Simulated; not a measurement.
Entries from a set of simulations; values are calculated unless marked as measured.

```xyz
8
Lattice="-2.781 2.781 5.774 2.781 -2.781 5.774 2.781 2.781 -5.774" Properties=species:S:1:pos:R:3 pbc="T T T" subject="Li2ZnPbS4: relaxing a made-up structure" method="DFT, PBE, plane-wave PAW, files of the set soft_1, scalar-relativistic, no spin, cell and ions relaxed at zero pressure; PAW set soft_1" program="unnamed code" settings="cutoff 420 eV, 6×6×6 k-mesh, Fermi-Dirac occupations, smearing width 0.05 eV, PAW set soft 1" cost="1 run, 62 s in all on 4 threads of Intel Xeon Platinum 8488C (Sapphire Rapids), shared host (the runs of this entry)" notes="Spin-orbit coupling is left out, which can matter for elements this heavy." space_group_relaxed="I-42m" conventional_cell="a = 5.563, b = 5.563, c = 11.548 Å; α = 90.0°, β = 90.0°, γ = 90.0°" volume_per_atom="22.33 Å³ (guess 21.24)"
Pb    0.000    0.000    0.000
Zn    0.000    0.000    5.774
S     1.312   -1.312    7.243
S     1.312    1.312    4.305
S    -1.312    1.312    7.243
S     1.469    1.469   -1.469
Li    0.000    2.781    2.887
Li    2.781    0.000    2.887
```

[Logs are printed without paths, hosts, clocks, repeated set-up lines and the standing remarks that a program may print on its own settings, such as how far it seeks lower states.]

[Hosts, paths, dates, database ids (printed as entryN), source tags and the programs' standing remarks are cut or masked in the printed files.]
